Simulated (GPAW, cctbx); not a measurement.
## Zn2CdSb2: deformation density and structure factors from DFT

Aim: compute the bonding part of the density of Zn2CdSb2, find which reflections carry it, and see how it biases an ordinary refinement.

The start was made by putting kin elements into a known structure type; the compound need not exist, or be stable, in this form. All numbers below are calculated.

### 1. Find the equilibrium geometry

The density hangs on the geometry, so cell and atoms are relaxed first, with the symmetry held. The cutoff is set higher than for the density because stress converges slowly with plane waves.

Settings: GPAW 26.7.0, PBE, 570 eV, 4×4×2 k-points (along the axes of the calculation cell), Fermi–Dirac width 0.05 eV, BFGS to 0.03 eV/Å.

```text
cell
1.0
     4.286000000    0.000000000    0.000000000
    -2.143000000    3.711784881    0.000000000
     0.000000000    0.000000000    7.064000000
Sb Cd Zn
2 1 2
Direct
0.333333333 0.666666667 0.267200000
0.666666667 0.333333333 0.732800000
0.000000000 0.000000000 0.000000000
0.333333333 0.666666667 0.631600000
0.666666667 0.333333333 0.368400000
```

```console
$ OMP_NUM_THREADS=1 mpirun -n 4 gpaw python run.py > gpaw.log
```

```text
BFGS:    0      -11.268713        1.672608
BFGS:    1      -11.410182        1.357199
BFGS:    2      -11.768831        0.394945
BFGS:    3      -11.800615        0.269172
...
BFGS:   16      -11.901167        0.051365
BFGS:   17      -11.901574        0.042891
BFGS:   18      -11.901992        0.023512
cell  4.3219 4.3219 7.5634  90.00 90.00 120.00
volume 122.350 A^3, largest force 0.008 eV/A, largest stress 0.15 GPa
```

After 18 steps the volume has changed by +8.9 % and the energy by -0.633 eV; the largest stress left is 0.15 GPa. It took 3.3 min on 4 cores of Arm Neoverse V2 (shared host), peak memory 1.3 GiB.

Relaxed structure: P-3m1 (no. 164), a = 4.3219 Å, b = 4.3219 Å, c = 7.5634 Å, α = 90.00°, β = 90.00°, γ = 120.00°.

| atom | mult. | x | y | z |
| --- | --- | --- | --- | --- |
| Sb1 | 2 | 1/3 | 2/3 | 0.2422 |
| Cd1 | 1 | 0 | 0 | 0 |
| Zn1 | 2 | 1/3 | 2/3 | 0.6008 |

### 2. Density and charge transfer

X-rays see the whole electron density, so the PAW density is rebuilt with its core regions. Subtracting spherical free atoms from the same code cancels the cores and leaves the deformation density Δρ, the part due to bonding.

Settings: PBE, 450 eV, 5×5×3 k-points (along the axes of the calculation cell), Fermi–Dirac width 0.05 eV; primitive cell of 5 atoms.

```console
$ OMP_NUM_THREADS=1 mpirun -n 4 gpaw python run.py > gpaw.log
```

```text
|iter:   1|       0s |  -12.297991 | +0.53 |       |
|iter:   2|       1s |  -12.258042 | -0.68 | -1.45 |
|iter:   3|       1s |  -12.219280 | -0.81 | -1.50 |
...
|iter:  17|      11s |  -11.921313c| -6.99 | -6.50c|
|iter:  18|      11s |  -11.921313c| -7.29 | -7.02c|
|iter:  19|      12s |  -11.921313c| -7.56c| -6.91c|
```

```text
grid (48, 48, 80)  electrons 210.000  moved by bonding 0.827 e
deformation density beyond 0.5 A of the nuclei: max 0.056, min -0.062 e/A^3
atom        x       y       z   Voronoi charge  moment
Sb1    0.3333  0.6667  0.2422     -0.180       0.00
Sb2    0.6667  0.3333  0.7578     -0.180       0.00
Cd3    0.0000  0.0000  0.0000      0.211       0.00
Zn4    0.3333  0.6667  0.6009      0.074       0.00
Zn5    0.6667  0.3333  0.3991      0.074       0.00
mean inner potential of superposed free atoms 16.649 V
total magnetic moment 0.000 muB
```

Deformation density in a plane through the shortest contact of the Sb atom at the origin, in 0.01 e/Å³ (clipped at ±99); x from -1.6 to 4.3 Å, y from 2.4 down to -2.4 Å:

```text
  0  -1  -1  -1  -1  -4   .   .   .  -5   3   3  -3   .   .   .
  0   0   0   0   0  -2  -5  -4  -5  -3   3   3  -1  -2  -1  -1
  0   0   0   1   2   3   1  -2  -2   1   3   4   4   2   0   0
  0   0   1   1   3   5   5   4   2   2   2   3   5   5   3   1
  0   1   1   0   0   1   3   4   3   0  -4  -4  -1   2   2   1
  0   1   1  -2   .  -2  -2   3   3  -4  -5   .  -5  -3  -1   0
  0   1   1   .   .   .  -3   3   3  -5   .   .   .  -4  -2  -1
  0   1   1  -1   .  -2  -2   2   2  -4  -5   .  -5  -4  -1   0
  1   2   3   1  -1  -3  -1   2   1  -1  -5  -5  -4  -1   0   0
  0   2   3   2   0  -1   0   1   0  -1  -2  -2  -1   0   1   0
 -4  -1   1   1   0   0   0   0   0  -1  -1  -1   0   0   0   0
  2  -4  -2   0   0   0   0   0  -1  -1  -1  -1   0   0   0  -1
  .  -1  -4  -1  -1  -1  -1  -1  -1  -1  -1  -1  -1  -1  -1  -1
```

Atoms in or within 0.15 Å of the plane: Sb (0.0, 0.0), Zn (2.7, 0.0) Å. Dots mark points within about 0.45 Å of a nucleus; large values next to them are atomic features.

Sb gains most (-0.18 e) and Cd loses most (+0.21 e); Sb is the most electronegative element, but the order of the others doesn't follow electronegativity. Such charges fall far short of formal ones, since overlapping free atoms already put density on their neighbours. Along the shortest contact from the Sb atom at the map's origin, Sb–Zn at 2.71 Å, Δρ is +0.04 e/Å³ at the midpoint: little piles up between the atoms. At the midpoints of other shortest contacts it is +0.02 (Zn–Zn, 2.92 Å) and +0.03 (Sb–Cd, 3.10 Å) e/Å³. Point values carry grid noise of about 0.01 e/Å³. The run needed 19 iterations, 17 s.

### 3. From the density to structure factors

The Fourier components of Δρ, added to those of the free atoms, give the static X-ray structure factors; the Mott–Bethe relation turns them into the Fourier components V of the potential that fast electrons feel.

```text
static structure factors of the conventional cell: F in electrons, V (Mott-Bethe) in volts
   h  k  l      d  |F| table  |F| free   |F| DFT   change   |V| free  |V| DFT  change %
   0  0  1  7.5634     4.551     4.556     4.544   -0.012     0.232    0.258     11.1
   0  0  2  3.7817    30.987    30.996    31.322    0.326     2.454    2.279     -7.1
   1  0  0  3.7429    28.942    28.948    29.096    0.148     2.127    2.049     -3.7
   1  0  1  3.3546    11.382    11.342    11.064   -0.278     0.364    0.482     32.2
   1  0 -1  3.3546   110.388   110.424   110.468    0.044     7.043    7.024     -0.3
   1  0  2  2.6602    25.797    25.885    25.970    0.085     1.495    1.472     -1.5
   1  0 -2  2.6602   121.692   121.595   121.390   -0.205     7.015    7.069      0.8
   0  0  3  2.5211    42.738    42.644    42.547   -0.097     2.336    2.359      1.0
   1  1  0  2.1609   161.644   161.366   161.039   -0.327     8.508    8.565      0.7
   1  0  3  2.0910   138.681   138.467   138.174   -0.293     7.180    7.228      0.7
   1  0 -3  2.0910    68.872    68.696    68.426   -0.270     3.613    3.658      1.2
   1  1  1  2.0778     3.561     3.700     3.787    0.087     0.156    0.142     -9.0
   0  0  4  1.8908    72.277    72.437    72.322   -0.115     3.524    3.540      0.4
   1  1  2  1.8762    25.886    26.017    25.903   -0.114     1.261    1.276      1.2
```

The largest X-ray change is -0.33 e on 110, 0.2 % of |F|. For electrons V goes as (Z − F)/g², so a change of F counts against Z − F, which is small at low angle and wherever the atoms' terms cancel: |V| of 101 moves by +32.2 % (0.36 to 0.48 V) against -2.5 % in |F|. The last three rows still change by up to 0.12 e; the table stops while the angles are still low. The tabulated Hartree–Fock atoms differ from the free DFT atoms by up to 0.28 e, so the choice of reference atom matters too.

### 4. Convergence

Cutoff and k-mesh: one is changed at a time, to find what the result needs.

| run | ΔF 110 (e) | ΔF 002 (e) | ΔF 103 (e) | q(Sb) (e) | moved (e) | time |
| --- | --- | --- | --- | --- | --- | --- |
| 450 eV 5×5×3 | -0.327 | +0.326 | -0.293 | -0.180 | 0.827 | 17 s |
| 250 eV 5×5×3 | -0.335 | +0.324 | -0.298 | -0.176 | 1.012 | 7.3 s |
| 350 eV 5×5×3 | -0.331 | +0.325 | -0.298 | -0.180 | 0.866 | 13 s |
| 750 eV 5×5×3 | -0.325 | +0.326 | -0.292 | -0.183 | 0.826 | 29 s |
| 450 eV 2×2×1 | -0.421 | +0.362 | -0.198 | -0.211 | 0.892 | 8.9 s |
| 450 eV 3×3×2 | -0.355 | +0.227 | -0.291 | -0.158 | 0.817 | 15 s |

Within 0.01 e of the base on all three: 250 eV 5×5×3, 350 eV 5×5×3 and 750 eV 5×5×3. The largest error, 0.099 e, comes with 450 eV 3×3×2. The moved charge is off by up to 22 % among these runs. Times are from shared hosts.

### 5. Refining ordinary atoms against data with bonding

Routine crystallography fits spherical atoms. To see the bias, intensities are simulated from tabulated atoms plus the DFT change ΔF, so that bonding alone can misfit (5696 reflections of the full sphere, merged to the counts below, to 0.45 Å, 0.5 % proportional noise plus counting noise, assumed isotropic U as listed, Δρ smeared by the mean U) and refined with cctbx over different ranges.

```csv
range,data,R1,GooF,U Sb1 (true 0.0027),U Cd1 (true 0.0028),U Zn1 (true 0.0033),largest shift (Å),"Δρ max, min (e/Å³)"
all data,592,0.0035,0.95,0.0027,0.0028,0.0033,0.0000,"0.34, -0.31"
"low resolution, d > 0.84",107,0.0025,0.96,0.0027,0.0028,0.0032,0.0002,"0.09, -0.14"
"high order, d < 0.75",450,0.0041,0.96,0.0027,0.0028,0.0033,0.0000,"0.42, -0.25"
"occupancies free, d > 0.7",175,0.0026,0.95,0.0027,0.0028,0.0032,0.0001,"0.14, -0.18"
```

With all data GooF is 0.95, so at this noise the bonding hardly shows; the top residual peak lies 1.93 Å from Cd and 2.50 Å from Sb. No U is off by more than 3 s.u. at low resolution. With Sb1 held at 1 and the scale free, the other occupancies refine to Cd1 0.999(0.001) and Zn1 0.999(0.001), within three s.u. of full.

### 6. Answer

Bonding moves 0.83 e in the primitive cell of Zn2CdSb2 and changes the structure factors of the conventional cell in the table above by at most 0.33 e (110, 0.2 %), and among reflections above 2 % of the strongest by up to 2.5 % (101). The shortest bond, Sb–Zn, has Δρ = +0.04 e/Å³ at its midpoint. Within 0.01 e of the base on all three: 250 eV 5×5×3, 350 eV 5×5×3 and 750 eV 5×5×3. The largest error, 0.099 e, comes with 450 eV 3×3×2. The moved charge is off by up to 22 % among these runs. With all data GooF is 0.95, so at this noise the bonding hardly shows. Limits: static density, frozen cores, no spin–orbit coupling.

[Outputs are excerpts: Python notices, other lines and further rows are left out; steps that failed or that the build refused (PBEsol, TPSS) are not shown.]

[Logs are printed without paths, hosts, clocks, repeated set-up lines and the standing remarks that a program may print on its own settings, such as how far it seeks lower states.]
